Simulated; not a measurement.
# Calculated records

```xyz
9
Lattice="5.544 0.000 0.000 0.000 2.772 0.000 0.000 0.000 24.539" Properties=species:S:1:pos:R:3 subject="Simulated STM of Pt(100)-(2x1)-C, bridge site" method="plane-wave DFT, PBEsol, built-in PAW; Tersoff-Hamann images (and 1 further level or step)" program="unnamed code" settings_of_one_run="cutoff 420 eV, 12×22×1 k-mesh, Fermi-Dirac occupations, smearing width 0.05 eV, surface Pt(100)-(2x1)-C, bridge site, biases (-0.3, -1, -2, 0.3, 1, 2) V, heights (3.5) Å, PAW set soft 2" cost="4 runs, 4.7 min in all on 4 threads of Arm Neoverse V1, shared host (the runs of this entry)" notes="The program’s warnings: xc potential rough in thin density. The in-plane cell was held at the value typed in, not relaxed. Spin-orbit coupling is left out, which matters for the bands of elements this heavy." work_function="5.92 eV" filled_states_sample_bias_minus_0p3_v_setpoint_the_mean_density_at_3p5_a="corrugation 0.98 Å, highest over C" filled_states_sample_bias_minus_1_v_setpoint_the_mean_density_at_3p5_a="corrugation 0.79 Å, highest over C" filled_states_sample_bias_minus_2_v_setpoint_the_mean_density_at_3p5_a="corrugation 0.58 Å, highest over C" empty_states_sample_bias_plus_0p3_v_setpoint_the_mean_density_at_3p5_a="corrugation 1.0 Å, highest over C" empty_states_sample_bias_plus_1_v_setpoint_the_mean_density_at_3p5_a="corrugation 1.0 Å, highest over C" empty_states_sample_bias_plus_2_v_setpoint_the_mean_density_at_3p5_a="corrugation 1.2 Å, highest over C"
Pt    1.386    1.386    8.500
Pt    4.158    1.386    8.500
Pt    0.000    0.000   10.460
Pt    2.772    0.000   10.460
Pt    1.386    1.386   12.397
Pt    4.158    1.386   12.433
Pt   -0.067    0.000   14.470
Pt    2.839    0.000   14.470
C     1.386    0.000   15.586
```

[Logs are printed without paths, hosts, clocks, repeated set-up lines and the standing remarks that a program may print on its own settings, such as how far it seeks lower states.]

[Hosts, paths, dates, database ids (printed as entryN), source tags and the programs' standing remarks are cut or masked in the printed files.]
